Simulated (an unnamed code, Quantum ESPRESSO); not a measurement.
# Screening and band shifts of 1T-SnI2, 1 layer, part 4 of 5

How does 1T-SnI2, 1 layer respond to a gate-like field without added charge?

Quantum ESPRESSO 7.5; plane-wave DFT, LDA, GBRV ultrasoft pseudopotentials; geometry and cross-check by the unnamed code with PAW datasets.

So far. Step 6 (Ground state: field 0.1 V/Å): The dipole goes from 0.0000 to 0.0566 e Å, 0.5657 e Å per V/Å. Step 7 (Potential by pp.x): The slope in the vacuum is 0.100 eV/Å for an applied 0.10 V/Å, as it should be.

## Step 8: Ground state: field 0.2 V/Å

f2.in reads:

```
&control
  prefix = 'f2'
  outdir = './out'
  pseudo_dir = './pseudo'
  calculation = 'scf'
  tprnfor = .true.
  tefield = .true.
  dipfield = .true.
/
&system
  ibrav = 0
  nat = 3
  ntyp = 2
  ecutwfc = 40
  ecutrho = 200
  occupations = 'smearing'
  smearing = 'fd'
  degauss = 0.004
  edir = 3
  emaxpos = 0.97
  eopreg = 0.04
  eamp = 0.00388938
/
&electrons
  conv_thr = 1e-09
  mixing_beta = 0.4
  electron_maxstep = 120
  mixing_mode = 'plain'
  startingpot = 'file'
/
ATOMIC_SPECIES
  I   126.9045  i_lda_v1.uspp.F.UPF
  Sn  118.7100  sn_lda_v1.4.uspp.F.UPF
CELL_PARAMETERS angstrom
  4.58113502946374 -0.00000000000000 0.00000000000000
  -2.29056751473187 3.96737931368238 -0.00000000000000
  0.00000000000000 0.00000000000000 18.78885438200000
ATOMIC_POSITIONS crystal
  I   0.666666666667 0.333333333333 0.401924135219
  Sn  0.000000000000 -0.000000000000 0.500000036772
  I   0.333333333333 0.666666666667 0.598075828009
K_POINTS automatic
  6 6 1 0 0 0
```

On the command line:

```
$ cp -r out/f0.save out/f2.save
$ OMP_NUM_THREADS=1 mpirun -n 4 pw.x -nk 2 -in f2.in > f2.out
```

Log:

```text
[banner, memory and clock lines left out]
Program PWSCF v.7.5 starts
[...]
number of electrons       =        28.00
     number of Kohn-Sham states=           18
     kinetic-energy cutoff     =      40.0000  Ry
     charge density cutoff     =     200.0000  Ry
[...]
number of k points=    20  Fermi-Dirac smearing, width (Ry)=  0.0040
[...]
Dense  grid:   110229 G-vectors     FFT dimensions: (  40,  40, 160)
[...]
The initial density is read from file :
[...]
negative rho (up, down):  8.596E-05 0.000E+00
[...]
Starting wfcs are   17 randomized atomic wfcs +    1 random wfcs
[...]
negative rho (up, down):  8.499E-05 0.000E+00
[...]
estimated scf accuracy    <       0.04467297 Ry
[...]
negative rho (up, down):  8.474E-05 0.000E+00
[...]
estimated scf accuracy    <       0.25832943 Ry
[...]
negative rho (up, down):  8.463E-05 0.000E+00
[...]
estimated scf accuracy    <       0.00039250 Ry
[...]
negative rho (up, down):  8.527E-05 0.000E+00
[...]
estimated scf accuracy    <       0.00004900 Ry
[...]
negative rho (up, down):  8.540E-05 0.000E+00
[...]
estimated scf accuracy    <       0.00000412 Ry
[...]
negative rho (up, down):  8.553E-05 0.000E+00
[...]
estimated scf accuracy    <       0.00000059 Ry
[...]
negative rho (up, down):  8.558E-05 0.000E+00
[...]
estimated scf accuracy    <       0.00000005 Ry
[...]
negative rho (up, down):  8.558E-05 0.000E+00
[...]
estimated scf accuracy    <       0.00000001 Ry
[...]
negative rho (up, down):  8.558E-05 0.000E+00
[...]
estimated scf accuracy    <          2.4E-09 Ry
[...]
negative rho (up, down):  8.558E-05 0.000E+00
[...]
Computed dipole along edir(3) :
        Dipole                0.2139 Ry au,          0.5437 Debye
        Dipole field          0.0012 Ry au,
        E field amplitude [Ha a.u.]:  3.8894E-03
        Potential amp.        0.1856 Ry
        Total length         34.0856 bohr
[...]
the Fermi energy is    -1.7558 ev
!    total energy              =    -288.36689931 Ry
     estimated scf accuracy    <          3.0E-11 Ry
     smearing contrib. (-TS)   =      -0.00000000 Ry
     internal energy E=F+TS    =    -288.36689931 Ry
[...]
one-electron contribution =    -570.86825891 Ry
     hartree contribution      =     292.53205798 Ry
     xc contribution           =    -137.10407085 Ry
     ewald contribution        =     127.07478699 Ry
     electric field correction =      -0.00141453 Ry
     convergence has been achieved in  10 iterations
     negative rho (up, down):  8.558E-05 0.000E+00
[...]
Total force =     0.021090     Total SCF correction =     0.000028
[...]
```

Read from the output:

```
free energy                          : -3923.4315 eV
Fermi energy                         : -1.756 eV
dipole along the normal              : 0.1132 e·Å
valence top, on the run's zero       : -2.794 eV
conduction bottom, on the run's zero : -0.8535 eV
```

The dipole goes from 0.0000 to 0.1132 e Å, 0.5660 e Å per V/Å.

## Step 9: Electrostatic potential

f2.pot.in reads:

```
&inputpp
  prefix = 'f2'
  outdir = './out'
  filplot = 'f2.pot.dat'
  plot_num = 11
/
```

On the command line:

```
$ OMP_NUM_THREADS=1 mpirun -n 4 pp.x -in f2.pot.in > f2.pot.out
```

This step gave:

```
slope of the potential above                                          : 0.2000 eV/Å
upper vacuum line continued to the top atoms, over the valence top    : 6.104 eV
slope of the potential below                                          : 0.2000 eV/Å
lower vacuum line continued to the bottom atoms, over the valence top : 6.494 eV
```

The slope in the vacuum is 0.200 eV/Å for an applied 0.20 V/Å, as it should be.

## Step 10: Bands along a path: field 0.2 V/Å

f2.bands.in reads:

```
&control
  prefix = 'f2.bands'
  outdir = './out'
  pseudo_dir = './pseudo'
  calculation = 'bands'
  tefield = .true.
  dipfield = .true.
/
&system
  ibrav = 0
  nat = 3
  ntyp = 2
  ecutwfc = 40
  ecutrho = 200
  occupations = 'smearing'
  smearing = 'fd'
  degauss = 0.004
  edir = 3
  emaxpos = 0.97
  eopreg = 0.04
  eamp = 0.00388938
  nbnd = 20
/
&electrons
  conv_thr = 1e-07
  mixing_beta = 0.4
  electron_maxstep = 120
  mixing_mode = 'local-TF'
/
ATOMIC_SPECIES
  I   126.9045  i_lda_v1.uspp.F.UPF
  Sn  118.7100  sn_lda_v1.4.uspp.F.UPF
CELL_PARAMETERS angstrom
  4.58113502946374 -0.00000000000000 0.00000000000000
  -2.29056751473187 3.96737931368238 -0.00000000000000
  0.00000000000000 0.00000000000000 18.78885438200000
ATOMIC_POSITIONS crystal
  I   0.666666666667 0.333333333333 0.401924135219
  Sn  0.000000000000 -0.000000000000 0.500000036772
  I   0.333333333333 0.666666666667 0.598075828009
K_POINTS crystal_b
4
  0.0000000000 0.0000000000 0.0000000000 14
  0.5000000000 0.0000000000 0.0000000000 14
  0.3333333333 0.3333333333 0.0000000000 14
  0.0000000000 0.0000000000 0.0000000000 1
```

On the command line:

```
$ cp -r out/f2.save out/f2.bands.save
$ cp out/f2.xml out/f2.bands.xml
$ OMP_NUM_THREADS=1 mpirun -n 4 pw.x -nk 4 -in f2.bands.in > f2.bands.out
```

Log:

```text
[banner, memory and clock lines left out]
Program PWSCF v.7.5 starts
[citation notice left out]

[...]
bravais-lattice index     =            0
     lattice parameter (alat)  =       8.6571  a.u.
     unit-cell volume          =    2304.4841 (a.u.)^3
     number of atoms/cell      =            3
     number of atomic types    =            2
     number of electrons       =        28.00
     number of Kohn-Sham states=           20
     kinetic-energy cutoff     =      40.0000  Ry
     charge density cutoff     =     200.0000  Ry
     Exchange-correlation=  SLA  PZ   NOGX NOGC
                           (   1   1   0   0   0   0   0)

[...]
PseudoPot. # 1 for I  read from file:
     ./pseudo/i_lda_v1.uspp.F.UPF
     Pseudo is Ultrasoft + core correction, Zval =  7.0
     Generated by new atomic code, or converted to UPF format
     Using radial grid of  893 points,  6 beta functions with:
                l(1) =   0
                l(2) =   0
                l(3) =   1
                l(4) =   1
                l(5) =   2
                l(6) =   2
     Q(r) pseudized with  8 coefficients,  rinner =    1.500   1.500   1.500
                                                       1.500   1.500

     PseudoPot. # 2 for Sn read from file:
     ./pseudo/sn_lda_v1.4.uspp.F.UPF
     Pseudo is Ultrasoft + core correction, Zval = 14.0
     Generated by new atomic code, or converted to UPF format
     Using radial grid of  891 points,  6 beta functions with:
                l(1) =   0
                l(2) =   0
                l(3) =   1
                l(4) =   1
                l(5) =   2
                l(6) =   2
     Q(r) pseudized with  8 coefficients,  rinner =    1.350   1.350   1.350
                                                       1.350   1.350

     atomic species   valence    mass     pseudopotential
     I                 7.00   126.90450     I ( 1.00)
     Sn               14.00   118.71000     Sn( 1.00)

     No symmetry found

[...]
number of k points=    43  Fermi-Dirac smearing, width (Ry)=  0.0040
[...]
Dense  grid:   110229 G-vectors     FFT dimensions: (  40,  40, 160)

     Smooth grid:    78785 G-vectors     FFT dimensions: (  36,  36, 144)

     Check: negative core charge=   -0.000002

     The potential is recalculated from file :
     ./out/f2.bands.save/charge-density

     negative rho (up, down):  8.558E-05 0.000E+00

     Adding external electric field

     Computed dipole along edir(3) :
        Dipole                0.2139 Ry au,          0.5437 Debye
        Dipole field          0.0012 Ry au,

        E field amplitude [Ha a.u.]:  3.8894E-03
        Potential amp.        0.1856 Ry
        Total length         34.0856 bohr

     Starting wfcs are   17 randomized atomic wfcs +    3 random wfcs

     Band Structure Calculation
     Davidson diagonalization with overlap

     ethr =  3.57E-10,  avg # of iterations = 64.2

     End of band structure calculation

          k = 0.0000 0.0000 0.0000 (  9833 PWs)   bands (ev):

   -23.4068 -23.4068 -23.4040 -23.4004 -23.4004 -14.8391 -14.4253  -8.5652
    -4.0781  -3.8747  -3.8747  -3.6805  -3.6805  -3.1806  -0.8535   0.0876
     0.0876   2.3023   3.2071   3.3022

          k = 0.0357 0.0206 0.0000 (  9837 PWs)   bands (ev):

   -23.4069 -23.4068 -23.4039 -23.4004 -23.4004 -14.8345 -14.4229  -8.5688
    -4.0775  -3.9548  -3.9008  -3.7094  -3.6693  -3.1264  -0.8071   0.0767
     0.1012   2.3183   3.2364   3.3060

[...]
```

Numbers from this step:

* valence top, on the run's zero: -2.764 eV
* gap by band count: 1.911 eV

Band numbers count within the set of bands kept for display. The electronic bands at the labelled points (eV, zero at the highest filled level of the SCF mesh; v1 is the highest filled band, c1 the lowest empty one):

| point | v4 | v3 | v2 | v1 | c1 | c2 | c3 | c4 |
| --- | --- | --- | --- | --- | --- | --- | --- | --- |
| Γ | -1.08 | -0.89 | -0.89 | -0.39 | 1.94 | 2.88 | 2.88 | 5.10 |
| halfway | -1.63 | -1.17 | -0.87 | -0.09 | 2.59 | 3.33 | 3.48 | 5.60 |
| M | -1.98 | -1.14 | -0.99 | -0.58 | 2.79 | 3.58 | 3.82 | 5.19 |
| halfway | -2.15 | -1.20 | -1.12 | -0.23 | 3.28 | 3.45 | 3.84 | 5.67 |
| K | -2.47 | -1.21 | -1.18 | -0.08 | 3.49 | 3.49 | 3.98 | 6.74 |
| halfway | -1.56 | -1.22 | -1.01 | 0.00 | 2.95 | 3.22 | 3.55 | 5.79 |
| Γ | -1.08 | -0.89 | -0.89 | -0.39 | 1.94 | 2.88 | 2.88 | 5.10 |

Upper empty bands that drop with the field can be states of the vacuum, held by the sawtooth; they depend on the cell's width.

Along this path the valence top lies between K and Γ and the conduction bottom at Γ.

## Step 11: Self-consistent run: field 0.4 V/Å

f3.in, as its differences from the input of step 8:

```diff
@@ -1,3 +1,3 @@
 &control
-  prefix = 'f2'
+  prefix = 'f3'
   outdir = './out'
@@ -21,3 +21,3 @@
   eopreg = 0.04
-  eamp = 0.00388938
+  eamp = 0.00777876
 /
```

On the command line:

```
$ cp -r out/f0.save out/f3.save
$ OMP_NUM_THREADS=1 mpirun -n 4 pw.x -nk 2 -in f3.in > f3.out
```

Log:

```text
[banner, memory and clock lines left out]
Program PWSCF v.7.5 starts
[...]
number of electrons       =        28.00
     number of Kohn-Sham states=           18
     kinetic-energy cutoff     =      40.0000  Ry
     charge density cutoff     =     200.0000  Ry
[...]
number of k points=    20  Fermi-Dirac smearing, width (Ry)=  0.0040
[...]
Dense  grid:   110229 G-vectors     FFT dimensions: (  40,  40, 160)
[...]
The initial density is read from file :
[...]
negative rho (up, down):  8.596E-05 0.000E+00
[...]
Starting wfcs are   17 randomized atomic wfcs +    1 random wfcs
[...]
negative rho (up, down):  8.188E-05 0.000E+00
[...]
estimated scf accuracy    <       0.18443096 Ry
[...]
negative rho (up, down):  8.079E-05 0.000E+00
[...]
estimated scf accuracy    <       1.14974073 Ry
[...]
negative rho (up, down):  7.941E-05 0.000E+00
[...]
estimated scf accuracy    <       0.00566526 Ry
[...]
negative rho (up, down):  8.349E-05 0.000E+00
[...]
estimated scf accuracy    <       0.00111526 Ry
[...]
negative rho (up, down):  8.395E-05 0.000E+00
[...]
estimated scf accuracy    <       0.00007258 Ry
[...]
negative rho (up, down):  8.476E-05 0.000E+00
[...]
estimated scf accuracy    <       0.00003529 Ry
[...]
negative rho (up, down):  8.469E-05 0.000E+00
[...]
estimated scf accuracy    <       0.00000047 Ry
[...]
negative rho (up, down):  8.444E-05 0.000E+00
[...]
estimated scf accuracy    <       0.00000061 Ry
[...]
negative rho (up, down):  8.446E-05 0.000E+00
[...]
estimated scf accuracy    <       0.00000013 Ry
[...]
negative rho (up, down):  8.444E-05 0.000E+00
[...]
estimated scf accuracy    <          3.4E-09 Ry
[...]
negative rho (up, down):  8.443E-05 0.000E+00
[...]
estimated scf accuracy    <          1.2E-09 Ry
[...]
negative rho (up, down):  8.442E-05 0.000E+00
[...]
Computed dipole along edir(3) :
        Dipole                0.4281 Ry au,          1.0881 Debye
        Dipole field          0.0023 Ry au,
        E field amplitude [Ha a.u.]:  7.7788E-03
        Potential amp.        0.3712 Ry
        Total length         34.0856 bohr
[...]
the Fermi energy is    -1.7340 ev
!    total energy              =    -288.36939680 Ry
     estimated scf accuracy    <          1.4E-10 Ry
     smearing contrib. (-TS)   =      -0.00000000 Ry
     internal energy E=F+TS    =    -288.36939680 Ry
[...]
one-electron contribution =    -570.85751068 Ry
     hartree contribution      =     292.52243387 Ry
     xc contribution           =    -137.10344642 Ry
     ewald contribution        =     127.07478699 Ry
     electric field correction =      -0.00566057 Ry
     convergence has been achieved in  12 iterations
     negative rho (up, down):  8.442E-05 0.000E+00
[...]
Total force =     0.021565     Total SCF correction =     0.000019
[...]
```

Numbers from this step:

| Item | Value |
| --- | --- |
| free energy | -3923.4655 eV |
| Fermi energy | -1.734 eV |
| dipole along the normal | 0.2265 e·Å |
| valence top, on the run's zero | -2.772 eV |
| conduction bottom, on the run's zero | -0.8331 eV |
| gap by band count | 1.939 eV |

The dipole goes from 0.0000 to 0.2265 e Å, 0.5663 e Å per V/Å.

## Step 12: Electrostatic potential

f3.pot.in reads:

```
&inputpp
  prefix = 'f3'
  outdir = './out'
  filplot = 'f3.pot.dat'
  plot_num = 11
/
```

On the command line:

```
$ OMP_NUM_THREADS=1 mpirun -n 4 pp.x -in f3.pot.in > f3.pot.out
```

This step gave:

* slope of the potential above: 0.4000 eV/Å
* upper vacuum line continued to the top atoms, over the valence top: 5.915 eV
* slope of the potential below: 0.3999 eV/Å
* lower vacuum line continued to the bottom atoms, over the valence top: 6.696 eV

The slope in the vacuum is 0.400 eV/Å for an applied 0.40 V/Å, as it should be.

Each curve counts from the valence top of its own run.

The potential energy (potential at 0 V/Å) oscillates, so the rows of the table below give means over windows of 1 Å about each position, cut where the curve ends. Its maxima inside the range that stand out by 2 % of the span (Å: eV): 8.5: -0.182, 10.3: -0.182. Its minima: 7.6: -7.95, 9.4: -5.86, 11.2: -7.95.

The runs together. Table of potential energy by z; means over each step:

| z (Å) | potential at 0 V/Å (eV) | potential at 0.1 V/Å (eV) | potential at 0.2 V/Å (eV) | potential at 0.4 V/Å (eV) |
| --- | --- | --- | --- | --- |
| 0 | 6.30 | 5.73 | 5.17 | 4.05 |
| 1 | 6.30 | 5.74 | 5.18 | 4.08 |
| 2 | 6.30 | 5.84 | 5.38 | 4.48 |
| 3 | 6.30 | 5.94 | 5.58 | 4.88 |
| 4 | 6.29 | 6.04 | 5.78 | 5.27 |
| 5 | 6.26 | 6.11 | 5.95 | 5.63 |
| 6 | 5.65 | 5.58 | 5.51 | 5.37 |
| 7 | -1.91 | -1.93 | -1.95 | -2.00 |
| 8 | -4.44 | -4.45 | -4.46 | -4.48 |
| 9 | -3.44 | -3.45 | -3.45 | -3.46 |
| 10 | -2.36 | -2.36 | -2.35 | -2.34 |
| 11 | -5.82 | -5.81 | -5.80 | -5.78 |
| 12 | 0.625 | 0.656 | 0.686 | 0.748 |
| 13 | 5.95 | 6.04 | 6.13 | 6.31 |
| 14 | 6.28 | 6.46 | 6.64 | 7.01 |
| 15 | 6.30 | 6.57 | 6.86 | 7.42 |
| 16 | 6.30 | 6.68 | 7.06 | 7.82 |
| 17 | 6.30 | 6.78 | 7.26 | 8.22 |
| 18 | 6.30 | 6.81 | 7.31 | 8.34 |

## Step 13: Bands along a path: field 0.4 V/Å

f3.bands.in, as its differences from the input of step 10:

```diff
@@ -1,3 +1,3 @@
 &control
-  prefix = 'f2.bands'
+  prefix = 'f3.bands'
   outdir = './out'
@@ -20,3 +20,3 @@
   eopreg = 0.04
-  eamp = 0.00388938
+  eamp = 0.00777876
   nbnd = 20
```

On the command line:

```
$ cp -r out/f3.save out/f3.bands.save
$ cp out/f3.xml out/f3.bands.xml
$ OMP_NUM_THREADS=1 mpirun -n 4 pw.x -nk 4 -in f3.bands.in > f3.bands.out
```

Log:

```text
[banner, memory and clock lines left out]
Program PWSCF v.7.5 starts
[citation notice left out]

[...]
bravais-lattice index     =            0
     lattice parameter (alat)  =       8.6571  a.u.
     unit-cell volume          =    2304.4841 (a.u.)^3
     number of atoms/cell      =            3
     number of atomic types    =            2
     number of electrons       =        28.00
     number of Kohn-Sham states=           20
     kinetic-energy cutoff     =      40.0000  Ry
     charge density cutoff     =     200.0000  Ry
     Exchange-correlation=  SLA  PZ   NOGX NOGC
                           (   1   1   0   0   0   0   0)

[...]
PseudoPot. # 1 for I  read from file:
     ./pseudo/i_lda_v1.uspp.F.UPF
     Pseudo is Ultrasoft + core correction, Zval =  7.0
     Generated by new atomic code, or converted to UPF format
     Using radial grid of  893 points,  6 beta functions with:
                l(1) =   0
                l(2) =   0
                l(3) =   1
                l(4) =   1
                l(5) =   2
                l(6) =   2
     Q(r) pseudized with  8 coefficients,  rinner =    1.500   1.500   1.500
                                                       1.500   1.500

     PseudoPot. # 2 for Sn read from file:
     ./pseudo/sn_lda_v1.4.uspp.F.UPF
     Pseudo is Ultrasoft + core correction, Zval = 14.0
     Generated by new atomic code, or converted to UPF format
     Using radial grid of  891 points,  6 beta functions with:
                l(1) =   0
                l(2) =   0
                l(3) =   1
                l(4) =   1
                l(5) =   2
                l(6) =   2
     Q(r) pseudized with  8 coefficients,  rinner =    1.350   1.350   1.350
                                                       1.350   1.350

     atomic species   valence    mass     pseudopotential
     I                 7.00   126.90450     I ( 1.00)
     Sn               14.00   118.71000     Sn( 1.00)

     No symmetry found

[...]
number of k points=    43  Fermi-Dirac smearing, width (Ry)=  0.0040
[...]
Dense  grid:   110229 G-vectors     FFT dimensions: (  40,  40, 160)

     Smooth grid:    78785 G-vectors     FFT dimensions: (  36,  36, 144)

     Check: negative core charge=   -0.000002

     The potential is recalculated from file :
     ./out/f3.bands.save/charge-density

     negative rho (up, down):  8.442E-05 0.000E+00

     Adding external electric field

     Computed dipole along edir(3) :
        Dipole                0.4281 Ry au,          1.0881 Debye
        Dipole field          0.0023 Ry au,

        E field amplitude [Ha a.u.]:  7.7788E-03
        Potential amp.        0.3712 Ry
        Total length         34.0856 bohr

     Starting wfcs are   17 randomized atomic wfcs +    3 random wfcs

     Band Structure Calculation
     Davidson diagonalization with overlap

     ethr =  3.57E-10,  avg # of iterations = 56.4

     End of band structure calculation

          k = 0.0000 0.0000 0.0000 (  9833 PWs)   bands (ev):

   -23.3854 -23.3854 -23.3825 -23.3790 -23.3790 -14.8242 -14.3995  -8.5443
    -4.0644  -3.8655  -3.8655  -3.6486  -3.6486  -3.1547  -0.8332   0.1086
     0.1086   1.7071   2.8746   3.5267

          k = 0.0357 0.0206 0.0000 (  9837 PWs)   bands (ev):

   -23.3854 -23.3853 -23.3825 -23.3790 -23.3790 -14.8197 -14.3971  -8.5480
    -4.0662  -3.9401  -3.8899  -3.6797  -3.6391  -3.1012  -0.7868   0.0975
     0.1222   1.7210   2.8948   3.5435

[...]
```

Read from the output:

* valence top, on the run's zero: -2.742 eV
* conduction bottom, on the run's zero: -0.8332 eV
* gap by band count: 1.909 eV

Band numbers count within the set of bands kept for display. Electronic bands along the path, in eV, zero at the highest filled level of the SCF mesh; v1 is the highest filled band, c1 the lowest empty one:

| point | v4 | v3 | v2 | v1 | c1 | c2 | c3 | c4 |
| --- | --- | --- | --- | --- | --- | --- | --- | --- |
| Γ | -1.09 | -0.88 | -0.88 | -0.38 | 1.94 | 2.88 | 2.88 | 4.48 |
| halfway | -1.64 | -1.17 | -0.87 | -0.09 | 2.59 | 3.33 | 3.48 | 5.06 |
| M | -1.99 | -1.13 | -0.99 | -0.58 | 2.78 | 3.58 | 3.81 | 5.18 |
| halfway | -2.15 | -1.20 | -1.12 | -0.23 | 3.27 | 3.44 | 3.84 | 5.66 |
| K | -2.48 | -1.22 | -1.16 | -0.08 | 3.49 | 3.49 | 3.98 | 6.66 |
| halfway | -1.57 | -1.22 | -1.01 | 0.00 | 2.95 | 3.22 | 3.54 | 5.26 |
| Γ | -1.09 | -0.88 | -0.88 | -0.38 | 1.94 | 2.88 | 2.88 | 4.48 |

Upper empty bands that drop with the field can be states of the vacuum, held by the sawtooth; they depend on the cell's width.

Along this path the valence top lies between K and Γ and the conduction bottom at Γ.

(Part 4 of 5 ends here.)

[Logs are printed without paths, hosts, clocks, repeated set-up lines and the standing remarks that a program may print on its own settings, such as how far it seeks lower states.]

[Hosts, paths, dates, database ids (printed as entryN), source tags and the programs' standing remarks are cut or masked in the printed files.]

[Maps of the electrostatic potential energy from the unnamed code leave out the sawtooth potential of an applied field or a dipole correction, so their vacuum need not be flat; planar profiles and work functions include it.]
